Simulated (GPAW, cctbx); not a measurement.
## Bonding in CsHgBr3 as X-rays see it

Aim: compute the bonding part of the density of CsHgBr3, find which reflections carry it, and see how it biases an ordinary refinement.

The structure was built from the perovskite structure type, with a starting volume within about 10 % of a database entry's, and then relaxed; it need not be the stable form. All numbers below are calculated.

### 1. Relax the structure

The density hangs on the geometry, so cell and atoms are relaxed first, with the symmetry held. The cutoff is set higher than for the density because stress converges slowly with plane waves.

Settings: GPAW 26.7.0, PBE, 570 eV, 3×3×3 k-points, Fermi–Dirac width 0.05 eV, BFGS to 0.03 eV/Å.

```text
cell
1.0
     5.754674721    0.000000000    0.000000000
     0.000000000    5.754674721    0.000000000
     0.000000000    0.000000000    5.754674721
Cs Hg Br
1 1 3
Direct
0.000000000 0.000000000 0.000000000
0.500000000 0.500000000 0.500000000
0.000000000 0.500000000 0.500000000
0.500000000 0.000000000 0.500000000
0.500000000 0.500000000 0.000000000
```

```console
$ OMP_NUM_THREADS=1 mpirun -n 4 gpaw python run.py > gpaw.log
```

```text
BFGS:    0      -11.691494        0.162662
BFGS:    1      -11.692584        0.155972
BFGS:    2      -11.704443        0.005725
cell  5.6900 5.6900 5.6900  90.00 90.00 90.00
volume 184.222 A^3, largest force 0.000 eV/A, largest stress 0.02 GPa
```

After 2 steps the volume has changed by -3.3 % and the energy by -0.013 eV; the largest stress left is 0.02 GPa. It took 15 s on 4 cores of Intel(R) Xeon(R) Platinum 8488C (Sapphire Rapids) (shared host), peak memory 0.99 GiB.

Relaxed structure: Pm-3m (no. 221), a = 5.6900 Å, b = 5.6900 Å, c = 5.6900 Å, α = 90.00°, β = 90.00°, γ = 90.00°.

| atom | mult. | x | y | z |
| --- | --- | --- | --- | --- |
| Hg1 | 1 | 1/2 | 1/2 | 1/2 |
| Cs1 | 1 | 0 | 0 | 0 |
| Br1 | 3 | 0 | 1/2 | 1/2 |

### 2. Density and charge transfer

X-rays see the whole electron density, so the PAW density is rebuilt with its core regions. Subtracting spherical free atoms from the same code cancels the cores and leaves the deformation density Δρ, the part due to bonding.

Settings: PBE, 450 eV, 4×4×4 k-points, Fermi–Dirac width 0.05 eV; primitive cell of 5 atoms.

```console
$ OMP_NUM_THREADS=1 mpirun -n 4 gpaw python run.py > gpaw.log
```

```text
|iter:   1|       0s |  -12.519503 | -0.53 |       |
|iter:   2|       1s |  -12.327491 | -2.20 | -1.31 |
|iter:   3|       1s |  -11.670764 | -1.19 | -1.35 |
...
|iter:   8|       4s |  -11.688175c| -5.91 | -4.08c|
|iter:   9|       4s |  -11.688175c| -6.72 | -5.08c|
|iter:  10|       4s |  -11.688175c| -7.58c| -5.49c|
```

```text
grid (56, 56, 56)  electrons 240.000  moved by bonding 0.898 e
deformation density beyond 0.5 A of the nuclei: max 0.089, min -0.073 e/A^3
atom        x       y       z   Voronoi charge  moment
Hg1    0.5000  0.5000  0.5000      0.452       0.00
Cs2    0.0000  0.0000  0.0000      0.169       0.00
Br3    0.0000  0.5000  0.5000     -0.207       0.00
Br4    0.5000  0.0000  0.5000     -0.207       0.00
Br5    0.5000  0.5000  0.0000     -0.207       0.00
mean inner potential of superposed free atoms 12.394 V
total magnetic moment 0.000 muB
```

Deformation density in a plane through the shortest contact of the Hg atom at the origin, in 0.01 e/Å³ (clipped at ±99); x from -1.6 to 4.4 Å, y from 2.4 down to -2.4 Å:

```text
  0   2   2  -3  -3  -2   2   2   0   0   0  -1   0   0   0   2
  0   1   1  -1  -3  -1   1   1   0   0   0   0   0   0   0   1
  0   0   1   2   2   1   1   0   0   0   0   1   1   0   0   0
  0  -1  -1  -2  -2  -2  -1  -1   0   1   2   3   2   1   0  -1
  1  -2  -6  -5  -2  -5  -6  -1   1   1   3   5   3   1   1  -1
  2  -2  -5   6   .   5  -6  -2   2  -1  -2   .  -2  -1   2  -1
  2  -2  -1   .   .   .  -2  -2   2  -4   .   .   .  -4   2  -1
  2  -2  -5   6   .   5  -6  -2   2  -1  -2   .  -2  -1   2  -1
  1  -2  -6  -5  -2  -5  -6  -1   1   1   3   5   3   1   1  -1
  0  -1  -1  -2  -2  -2  -1  -1   0   1   2   3   2   1   0  -1
  0   0   1   2   2   1   1   0   0   0   0   1   1   0   0   0
  0   1   1  -1  -3  -1   1   1   0   0   0   0   0   0   0   1
  0   2   2  -3  -3  -2   2   2   0   0   0  -1   0   0   0   2
```

Atoms in or within 0.15 Å of the plane: Hg (0.0, 0.0), Br (2.9, 0.0) Å. Dots mark points within about 0.45 Å of a nucleus; large values next to them are atomic features.

Br gains most (-0.21 e) and Hg loses most (+0.45 e); Br is the most electronegative element, but the order of the others doesn't follow electronegativity. Such charges fall far short of formal ones, since overlapping free atoms already put density on their neighbours. Along the shortest contact from the Hg atom at the map's origin, Hg–Br at 2.85 Å, Δρ is +0.01 e/Å³ at the midpoint; the highest value on the line, +0.08, lies at the edge of the range, 0.5 Å from Hg, and is an atomic rather than a bond feature: little piles up between the atoms. Point values carry grid noise of about 0.01 e/Å³. The run needed 10 iterations, 9.1 s.

### 3. From the density to structure factors

The Fourier components of Δρ, added to those of the free atoms, give the static X-ray structure factors; the Mott–Bethe relation turns them into the Fourier components V of the potential that fast electrons feel.

```text
static structure factors of the conventional cell: F in electrons, V (Mott-Bethe) in volts
   h  k  l      d  |F| table  |F| free   |F| DFT   change   |V| free  |V| DFT  change %
   0  1  0  5.6900    58.493    58.405    58.284   -0.122     1.285    1.383      7.6
   0  1  1  4.0234    91.948    91.950    91.575   -0.375     3.243    3.394      4.7
   1  1  1  3.2851    65.090    65.150    65.589    0.439     3.987    3.869     -3.0
   0  2  0  2.8450   202.173   202.233   202.336    0.103     7.606    7.585     -0.3
   0  2  1  2.5446    52.115    52.103    52.127    0.024     1.272    1.268     -0.3
   1  2  1  2.3229    82.606    82.597    82.719    0.123     2.337    2.320     -0.7
   0  2  2  2.0117   182.062   182.074   182.003   -0.071     5.833    5.840      0.1
   1  2  2  1.8967    48.192    48.099    48.154    0.055     1.065    1.060     -0.5
   0  3  0  1.8967    48.192    48.099    48.007   -0.092     1.065    1.073      0.8
   0  3  1  1.7993    76.319    76.290    76.334    0.044     1.910    1.906     -0.2
   1  3  1  1.7156    49.976    50.049    49.852   -0.197     2.193    2.208      0.7
   2  2  2  1.6426   168.700   168.593   168.530   -0.063     4.793    4.798      0.1
   0  3  2  1.5781    45.251    45.128    45.114   -0.014     0.922    0.922      0.1
   1  3  2  1.5207    71.630    71.580    71.639    0.058     1.635    1.632     -0.2
```

The largest X-ray change is +0.44 e on 111, 0.7 % of |F|. For electrons V goes as (Z − F)/g², so a change of F counts against Z − F, which is small at low angle and wherever the atoms' terms cancel: |V| of 010 moves by +7.6 % (1.28 to 1.38 V) against -0.2 % in |F|. The tabulated Hartree–Fock atoms differ from the free DFT atoms by up to 0.12 e, so the choice of reference atom matters too.

### 4. Convergence

Cutoff and k-mesh: one is changed at a time, to find what the result needs.

```csv
run,ΔF 111 (e),ΔF 011 (e),ΔF 131 (e),q(Br) (e),moved (e),time
450 eV 4×4×4,+0.439,-0.375,-0.197,-0.207,0.898,9.1 s
250 eV 4×4×4,+0.441,-0.375,-0.172,-0.202,0.861,6.3 s
350 eV 4×4×4,+0.440,-0.375,-0.190,-0.207,0.882,7.2 s
750 eV 4×4×4,+0.439,-0.375,-0.197,-0.207,0.899,15 s
450 eV 2×2×2,+0.417,-0.356,-0.171,-0.190,0.867,7.4 s
450 eV 2×2×2,+0.417,-0.356,-0.171,-0.190,0.867,7.6 s
```

Within 0.01 e of the base on all three: 350 eV 4×4×4 and 750 eV 4×4×4. The largest error, 0.026 e, comes with 450 eV 2×2×2. Times are from shared hosts.

### 5. Refining ordinary atoms against data with bonding

Routine crystallography fits spherical atoms. To see the bias, intensities are simulated from tabulated atoms plus the DFT change ΔF, so that bonding alone can misfit (12052 reflections of the full sphere, merged to the counts below, to 0.4 Å, 1.5 % proportional noise plus counting noise, assumed isotropic U as listed, Δρ smeared by the mean U) and refined with cctbx over different ranges.

```csv
range,data,R1,GooF,U Hg1 (true 0.0055),U Cs1 (true 0.0064),U Br1 (true 0.0076),largest shift (Å),"Δρ max, min (e/Å³)"
all data,358,0.0026,0.95,0.0055,0.0064,0.0076,0.0000,"0.29, -0.20"
"low resolution, d > 0.84",53,0.0020,0.95,0.0056,0.0064,0.0076,0.0000,"0.12, -0.08"
"high order, d < 0.75",287,0.0027,0.90,0.0055,0.0064,0.0076,0.0000,"0.22, -0.18"
"occupancies free, d > 0.7",85,0.0022,1.01,0.0055,0.0063,0.0077,0.0000,"0.14, -0.17"
```

With all data GooF is 0.95, so at this noise the bonding hardly shows; the top residual peak lies 1.58 Å from Cs and 3.11 Å from Br. No U is off by more than 3 s.u. at low resolution. Symmetry fixes every coordinate, so the shifts are zero by construction. With Hg1 held at 1 and the scale free, the other occupancies refine to Cs1 0.998(0.001) and Br1 1.001(0.001), within three s.u. of full.

### 6. Answer

Bonding moves 0.90 e in the primitive cell of CsHgBr3 and changes the structure factors of the conventional cell in the table above by at most 0.44 e (111, 0.7 %). The shortest bond, Hg–Br, has Δρ = +0.01 e/Å³ at its midpoint. Within 0.01 e of the base on all three: 350 eV 4×4×4 and 750 eV 4×4×4. The largest error, 0.026 e, comes with 450 eV 2×2×2. With all data GooF is 0.95, so at this noise the bonding hardly shows. Limits: static density, frozen cores, no spin–orbit coupling.

[Outputs are excerpts: Python notices, other lines and further rows are left out; steps that failed or that the build refused (PBEsol, TPSS) are not shown.]

[Logs are printed without paths, hosts, clocks, repeated set-up lines and the standing remarks that a program may print on its own settings, such as how far it seeks lower states.]
